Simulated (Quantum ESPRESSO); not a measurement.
# CsSnI3 (cubic perovskite type): gap and tunnelling decay against the lattice constant, part 2 of 4

How does squeezing or stretching CsSnI3 (cubic perovskite type) change its quality as a tunnel barrier?

Quantum ESPRESSO 7.5; plane-wave DFT, PBE, GBRV ultrasoft pseudopotentials.

So far: Set-up; SCF with pw.x, a = 5.991 Å.

The structure was built from a prototype and need not be the compound's stable phase.

## (3) Complex band structure, a = 5.991 Å

Level of this step: complex band structure by pwcond; plane-wave DFT, PBE, GBRV ultrasoft pseudopotentials (Quantum ESPRESSO).

ikind = 0 solves one period of the crystal for all kz, real and complex, at each energy and k across. ewind and epsproj trim the two-dimensional plane-wave basis; nz1 sets the subslabs.

File a0.cbs.in:

```
&inputcond
  outdir = './out'
  prefixl = 'a0.scf'
  band_file = 'a0.cbs'
  ikind = 0
  ewind = 4.0
  epsproj = 1e-05
  nz1 = 7
  energy0 = 5.0
  denergy = -0.2
/
3
  0.00000000 0.00000000 1.00000000
  0.50000000 0.00000000 1.00000000
  0.50000000 0.50000000 1.00000000
31
```

On the command line:

```console
$ OMP_NUM_THREADS=1 mpirun -n 4 pwcond.x -in a0.cbs.in > a0.cbs.out
```

Log:

```text
[banner, memory and clock lines left out]
Program PWCOND v.7.5 starts

          URL

     ./out/a0.scf.save/

     IMPORTANT: XC functional enforced from input :
     Exchange-correlation= PBE
                           (   1   4   3   4   0   0   0)
     Any further DFT definition will be discarded
     Please, verify this is what you really want

     Check: negative core charge=   -0.000002
     Reading collected, re-writing distributed wavefunctions

===== INPUT FILE containing the left lead =====

     GEOMETRY:

     lattice parameter (alat)  =      11.3213  a.u.
     the volume                =    1451.0907 (a.u.)^3
     the cross section         =     128.1729 (a.u.)^2
     l of the unit cell        =       1.0000 (alat)
     number of atoms/cell      =            5
     number of atomic types    =            3

     crystal axes: (cart. coord. in units of alat)
               a(1) = (  1.0000  0.0000  0.0000 )
               a(2) = (  0.0000  1.0000  0.0000 )
               a(3) = (  0.0000  0.0000  1.0000 )

   Cartesian axes

     site n.     atom                  positions (alat units)
          1        Cs     tau(  1)=(  0.0000  0.0000  1.0000  )
          2        I      tau(  2)=(  0.5000  0.5000  1.0000  )
          3        Sn     tau(  3)=(  0.5000  0.5000  0.5000  )
          4        I      tau(  4)=(  0.5000  0.0000  0.5000  )
          5        I      tau(  5)=(  0.0000  0.5000  0.5000  )

     nr1s                      =           45
     nr2s                      =           45
     nr3s                      =           45
     nr1sx                     =           45
     nr2sx                     =           45
     nr3sx                     =           45
     nr1                       =           54
     nr2                       =           54
     nr3                       =           54
     nr1x                      =           54
     nr2x                      =           54
     nr3x                      =           54

 _______________________________
  Radii of nonlocal spheres:

     type       ibeta     ang. mom.          radius (alat units)
       Cs         1         0                    0.2046
       Cs         2         0                    0.2046
       Cs         3         1                    0.2046
       Cs         4         1                    0.2046
       Cs         5         2                    0.2046
       Cs         6         2                    0.2046
       I          1         0                    0.2183
       I          2         0                    0.2183
       I          3         1                    0.2183
       I          4         1                    0.2183
       I          5         2                    0.2183
       I          6         2                    0.2183
       Sn         1         0                    0.1848
       Sn         2         0                    0.1848
       Sn         3         1                    0.1848
       Sn         4         1                    0.1848
       Sn         5         2                    0.1848
       Sn         6         2                    0.1848
----- General information -----

----- Complex band structure calculation -----

     nrx                       =           45
     nry                       =           45
     nz1                       =            7

     energy0               =         5.0E+00
     denergy               =        -2.0E-01
     nenergy               =         31
     ecut2d                =         4.0E+01
     ewind                 =         4.0E+00
     epsproj               =         1.0E-05

     number of k_|| points=    3
                       cryst. coord.
        k(    1) = (   0.0000000   0.0000000), wk =   0.3333333
        k(    2) = (   0.5000000   0.0000000), wk =   0.3333333
        k(    3) = (   0.5000000   0.5000000), wk =   0.3333333
----- Information about left lead -----

     nocros                   =           36
     noins                    =           54
     norb                     =          126
     norbf                    =          126
     nrz                      =           45

      iorb      type   ibeta   ang. mom.   m       position (alat)
        1        1       1        0        1   taunew(   1)=(  0.0000  0.0000  0.0000)
        2        1       2        0        1   taunew(   2)=(  0.0000  0.0000  0.0000)
        3        1       3        1        1   taunew(   3)=(  0.0000  0.0000  0.0000)
        4        1       3        1        2   taunew(   4)=(  0.0000  0.0000  0.0000)
        5        1       3        1        3   taunew(   5)=(  0.0000  0.0000  0.0000)
        6        1       4        1        1   taunew(   6)=(  0.0000  0.0000  0.0000)
        7        1       4        1        2   taunew(   7)=(  0.0000  0.0000  0.0000)
        8        1       4        1        3   taunew(   8)=(  0.0000  0.0000  0.0000)
        9        1       5        2        1   taunew(   9)=(  0.0000  0.0000  0.0000)
       10        1       5        2        2   taunew(  10)=(  0.0000  0.0000  0.0000)
       11        1       5        2        3   taunew(  11)=(  0.0000  0.0000  0.0000)
       12        1       5        2        4   taunew(  12)=(  0.0000  0.0000  0.0000)
       13        1       5        2        5   taunew(  13)=(  0.0000  0.0000  0.0000)
       14        1       6        2        1   taunew(  14)=(  0.0000  0.0000  0.0000)
       15        1       6        2        2   taunew(  15)=(  0.0000  0.0000  0.0000)
       16        1       6        2        3   taunew(  16)=(  0.0000  0.0000  0.0000)
       17        1       6        2        4   taunew(  17)=(  0.0000  0.0000  0.0000)
       18        1       6        2        5   taunew(  18)=(  0.0000  0.0000  0.0000)
       19        2       1        0        1   taunew(  19)=(  0.5000  0.5000  0.0000)
       20        2       2        0        1   taunew(  20)=(  0.5000  0.5000  0.0000)
       21        2       3        1        1   taunew(  21)=(  0.5000  0.5000  0.0000)
       22        2       3        1        2   taunew(  22)=(  0.5000  0.5000  0.0000)
       23        2       3        1        3   taunew(  23)=(  0.5000  0.5000  0.0000)
       24        2       4        1        1   taunew(  24)=(  0.5000  0.5000  0.0000)
       25        2       4        1        2   taunew(  25)=(  0.5000  0.5000  0.0000)
       26        2       4        1        3   taunew(  26)=(  0.5000  0.5000  0.0000)
       27        2       5        2        1   taunew(  27)=(  0.5000  0.5000  0.0000)
       28        2       5        2        2   taunew(  28)=(  0.5000  0.5000  0.0000)
       29        2       5        2        3   taunew(  29)=(  0.5000  0.5000  0.0000)
[...]
60        2       4        1        1   taunew(  60)=(  0.5000  0.0000  0.5000)
       61        2       4        1        2   taunew(  61)=(  0.5000  0.0000  0.5000)
       62        2       4        1        3   taunew(  62)=(  0.5000  0.0000  0.5000)
       63        2       5        2        1   taunew(  63)=(  0.5000  0.0000  0.5000)
       64        2       5        2        2   taunew(  64)=(  0.5000  0.0000  0.5000)
       65        2       5        2        3   taunew(  65)=(  0.5000  0.0000  0.5000)
       66        2       5        2        4   taunew(  66)=(  0.5000  0.0000  0.5000)
       67        2       5        2        5   taunew(  67)=(  0.5000  0.0000  0.5000)
       68        2       6        2        1   taunew(  68)=(  0.5000  0.0000  0.5000)
       69        2       6        2        2   taunew(  69)=(  0.5000  0.0000  0.5000)
       70        2       6        2        3   taunew(  70)=(  0.5000  0.0000  0.5000)
       71        2       6        2        4   taunew(  71)=(  0.5000  0.0000  0.5000)
       72        2       6        2        5   taunew(  72)=(  0.5000  0.0000  0.5000)
       73        2       1        0        1   taunew(  73)=(  0.0000  0.5000  0.5000)
       74        2       2        0        1   taunew(  74)=(  0.0000  0.5000  0.5000)
       75        2       3        1        1   taunew(  75)=(  0.0000  0.5000  0.5000)
       76        2       3        1        2   taunew(  76)=(  0.0000  0.5000  0.5000)
       77        2       3        1        3   taunew(  77)=(  0.0000  0.5000  0.5000)
       78        2       4        1        1   taunew(  78)=(  0.0000  0.5000  0.5000)
       79        2       4        1        2   taunew(  79)=(  0.0000  0.5000  0.5000)
       80        2       4        1        3   taunew(  80)=(  0.0000  0.5000  0.5000)
       81        2       5        2        1   taunew(  81)=(  0.0000  0.5000  0.5000)
       82        2       5        2        2   taunew(  82)=(  0.0000  0.5000  0.5000)
       83        2       5        2        3   taunew(  83)=(  0.0000  0.5000  0.5000)
       84        2       5        2        4   taunew(  84)=(  0.0000  0.5000  0.5000)
       85        2       5        2        5   taunew(  85)=(  0.0000  0.5000  0.5000)
       86        2       6        2        1   taunew(  86)=(  0.0000  0.5000  0.5000)
       87        2       6        2        2   taunew(  87)=(  0.0000  0.5000  0.5000)
       88        2       6        2        3   taunew(  88)=(  0.0000  0.5000  0.5000)
       89        2       6        2        4   taunew(  89)=(  0.0000  0.5000  0.5000)
       90        2       6        2        5   taunew(  90)=(  0.0000  0.5000  0.5000)
       91        1       1        0        1   taunew(  91)=(  0.0000  0.0000  1.0000)
       92        1       2        0        1   taunew(  92)=(  0.0000  0.0000  1.0000)
       93        1       3        1        1   taunew(  93)=(  0.0000  0.0000  1.0000)
       94        1       3        1        2   taunew(  94)=(  0.0000  0.0000  1.0000)
       95        1       3        1        3   taunew(  95)=(  0.0000  0.0000  1.0000)
       96        1       4        1        1   taunew(  96)=(  0.0000  0.0000  1.0000)
       97        1       4        1        2   taunew(  97)=(  0.0000  0.0000  1.0000)
       98        1       4        1        3   taunew(  98)=(  0.0000  0.0000  1.0000)
       99        1       5        2        1   taunew(  99)=(  0.0000  0.0000  1.0000)
      100        1       5        2        2   taunew( 100)=(  0.0000  0.0000  1.0000)
      101        1       5        2        3   taunew( 101)=(  0.0000  0.0000  1.0000)
      102        1       5        2        4   taunew( 102)=(  0.0000  0.0000  1.0000)
      103        1       5        2        5   taunew( 103)=(  0.0000  0.0000  1.0000)
      104        1       6        2        1   taunew( 104)=(  0.0000  0.0000  1.0000)
      105        1       6        2        2   taunew( 105)=(  0.0000  0.0000  1.0000)
      106        1       6        2        3   taunew( 106)=(  0.0000  0.0000  1.0000)
      107        1       6        2        4   taunew( 107)=(  0.0000  0.0000  1.0000)
      108        1       6        2        5   taunew( 108)=(  0.0000  0.0000  1.0000)
      109        2       1        0        1   taunew( 109)=(  0.5000  0.5000  1.0000)
      110        2       2        0        1   taunew( 110)=(  0.5000  0.5000  1.0000)
      111        2       3        1        1   taunew( 111)=(  0.5000  0.5000  1.0000)
      112        2       3        1        2   taunew( 112)=(  0.5000  0.5000  1.0000)
      113        2       3        1        3   taunew( 113)=(  0.5000  0.5000  1.0000)
      114        2       4        1        1   taunew( 114)=(  0.5000  0.5000  1.0000)
      115        2       4        1        2   taunew( 115)=(  0.5000  0.5000  1.0000)
      116        2       4        1        3   taunew( 116)=(  0.5000  0.5000  1.0000)
      117        2       5        2        1   taunew( 117)=(  0.5000  0.5000  1.0000)
      118        2       5        2        2   taunew( 118)=(  0.5000  0.5000  1.0000)
      119        2       5        2        3   taunew( 119)=(  0.5000  0.5000  1.0000)
      120        2       5        2        4   taunew( 120)=(  0.5000  0.5000  1.0000)
      121        2       5        2        5   taunew( 121)=(  0.5000  0.5000  1.0000)
      122        2       6        2        1   taunew( 122)=(  0.5000  0.5000  1.0000)
      123        2       6        2        2   taunew( 123)=(  0.5000  0.5000  1.0000)
      124        2       6        2        3   taunew( 124)=(  0.5000  0.5000  1.0000)
      125        2       6        2        4   taunew( 125)=(  0.5000  0.5000  1.0000)
      126        2       6        2        5   taunew( 126)=(  0.5000  0.5000  1.0000)
 ngper, shell number =          405          55
 ngper, n2d =          405         263
---  E-Ef =    5.0000000  k =    0.0000000   0.0000000
---  ie =          1  ik =          1
 Nchannels of the left tip =            6
 Right moving states:
   k1(2pi/a)   k2(2pi/a)   E-Ef (eV)
  -0.0217738  -0.0000000   5.0000000
  -0.0493299  -0.0000000   5.0000000
  -0.0493299  -0.0000000   5.0000000
  -0.1808375  -0.0000000   5.0000000
   0.4705492   0.0000000   5.0000000
   0.4705492   0.0000000   5.0000000
 Left moving states:
   k1(2pi/a)   k2(2pi/a)   E-Ef (eV)
   0.0217738  -0.0000000   5.0000000
   0.0493299  -0.0000000   5.0000000
   0.0493299  -0.0000000   5.0000000
   0.1808375  -0.0000000   5.0000000
  -0.4705492   0.0000000   5.0000000
  -0.4705492   0.0000000   5.0000000

---  E-Ef =    4.8000000  k =    0.0000000   0.0000000
---  ie =          2  ik =          1
 Nchannels of the left tip =            6
 Right moving states:
   k1(2pi/a)   k2(2pi/a)   E-Ef (eV)
  -0.0658594  -0.0000000   4.8000000
  -0.2294672  -0.0000000   4.8000000
  -0.2316076  -0.0000000   4.8000000
  -0.2316076  -0.0000000   4.8000000
   0.4118909   0.0000000   4.8000000
   0.4118909   0.0000000   4.8000000
 Left moving states:
   k1(2pi/a)   k2(2pi/a)   E-Ef (eV)
   0.0658594  -0.0000000   4.8000000
   0.2294672  -0.0000000   4.8000000
   0.2316076  -0.0000000   4.8000000
   0.2316076  -0.0000000   4.8000000
  -0.4118909   0.0000000   4.8000000
  -0.4118909   0.0000000   4.8000000
[... further energies and points left out ...]
---  E-Ef =   -0.8000000  k =    0.5000000   0.5000000
---  ie =         30  ik =          3
 Nchannels of the left tip =            0
 Right moving states:
   k1(2pi/a)   k2(2pi/a)   E-Ef (eV)
 Left moving states:
   k1(2pi/a)   k2(2pi/a)   E-Ef (eV)

---  E-Ef =   -1.0000000  k =    0.5000000   0.5000000
---  ie =         31  ik =          3
 Nchannels of the left tip =            0
 Right moving states:
   k1(2pi/a)   k2(2pi/a)   E-Ef (eV)
 Left moving states:
   k1(2pi/a)   k2(2pi/a)   E-Ef (eV)

Note: The following floating-point exceptions are signalling: IEEE_UNDERFLOW_FLAG IEEE_DENORMAL
Note: The following floating-point exceptions are signalling: IEEE_UNDERFLOW_FLAG IEEE_DENORMAL
Note: The following floating-point exceptions are signalling: IEEE_UNDERFLOW_FLAG IEEE_DENORMAL
Note: The following floating-point exceptions are signalling: IEEE_UNDERFLOW_FLAG IEEE_DENORMAL
```

Elapsed: 7.2 min, on 4 MPI ranks of Intel Xeon 6975P-C (Granite Rapids), shared host; peak memory 0.53 GiB; 29 min of CPU time.

The run finished, but its numbers are not taken as the system's. The fault: fixed occupations without a gap.

## (4) Self-consistent run, a = 6.182 Å

File a1.scf.in:

```
&control
  prefix = 'a1.scf'
  outdir = './out'
  pseudo_dir = './pseudo'
  calculation = 'scf'
  tprnfor = .true.
/
&system
  ibrav = 0
  nat = 5
  ntyp = 3
  ecutwfc = 40
  ecutrho = 200
  occupations = 'fixed'
  nbnd = 26
/
&electrons
  conv_thr = 1e-09
  mixing_beta = 0.6
  electron_maxstep = 120
/
ATOMIC_SPECIES
  Cs  132.9055  cs_pbe_v1.uspp.F.UPF
  I   126.9045  i_pbe_v1.uspp.F.UPF
  Sn  118.7100  sn_pbe_v1.4.uspp.F.UPF
CELL_PARAMETERS angstrom
  6.18200000000000 0.00000000000000 0.00000000000000
  0.00000000000000 6.18200000000000 0.00000000000000
  0.00000000000000 0.00000000000000 6.18200000000000
ATOMIC_POSITIONS crystal
  Cs  0.000000000000 0.000000000000 0.000000000000
  I   0.500000000000 0.500000000000 0.000000000000
  Sn  0.500000000000 0.500000000000 0.500000000000
  I   0.500000000000 0.000000000000 0.500000000000
  I   0.000000000000 0.500000000000 0.500000000000
K_POINTS automatic
  4 4 4 0 0 0
```

On the command line:

```console
$ OMP_NUM_THREADS=1 mpirun -n 4 pw.x -nk 4 -in a1.scf.in > a1.scf.out
```

Log:

```text
[banner, memory and clock lines left out]
Program PWSCF v.7.5 starts
[...]
Message from routine setup:
[...]
number of electrons       =        44.00
     number of Kohn-Sham states=           26
     kinetic-energy cutoff     =      40.0000  Ry
     charge density cutoff     =     200.0000  Ry
[...]
number of k points=    10
[...]
Dense  grid:    76237 G-vectors     FFT dimensions: (  54,  54,  54)
[...]
Starting wfcs are   34 randomized atomic wfcs
[...]
estimated scf accuracy    <       0.18622783 Ry
[...]
estimated scf accuracy    <       0.01891761 Ry
[...]
estimated scf accuracy    <       0.00105425 Ry
[...]
estimated scf accuracy    <       0.00010454 Ry
[...]
estimated scf accuracy    <       0.00000183 Ry
[...]
estimated scf accuracy    <       0.00000021 Ry
[...]
estimated scf accuracy    <          5.5E-09 Ry
[...]
highest occupied, lowest unoccupied level (ev):     4.4444    4.6940
!    total energy              =    -419.60147540 Ry
     estimated scf accuracy    <          3.6E-10 Ry
[...]
one-electron contribution =    -122.46352943 Ry
     hartree contribution      =      79.95642073 Ry
     xc contribution           =    -218.48118797 Ry
     ewald contribution        =    -158.61317873 Ry
     convergence has been achieved in   8 iterations
[...]
Total force =     0.000000     Total SCF correction =     0.000000
[...]
```

The job ended after 11 s (4 MPI ranks; peak memory 0.58 GiB; 41 s of CPU time).

Numbers from this step:

- free energy: -5708.9689 eV
- valence top, on the run's zero: 4.444 eV
- conduction bottom, on the run's zero: 4.694 eV
- gap by band count: 0.2495 eV

(Part 2 of 4 ends here.)

[Logs are printed without paths, hosts, clocks, repeated set-up lines and the standing remarks that a program may print on its own settings, such as how far it seeks lower states.]

[Hosts, paths, dates, database ids (printed as entryN), source tags and the programs' standing remarks are cut or masked in the printed files.]

[Maps of the electrostatic potential energy from the unnamed code leave out the sawtooth potential of an applied field or a dipole correction, so their vacuum need not be flat; planar profiles and work functions include it.]
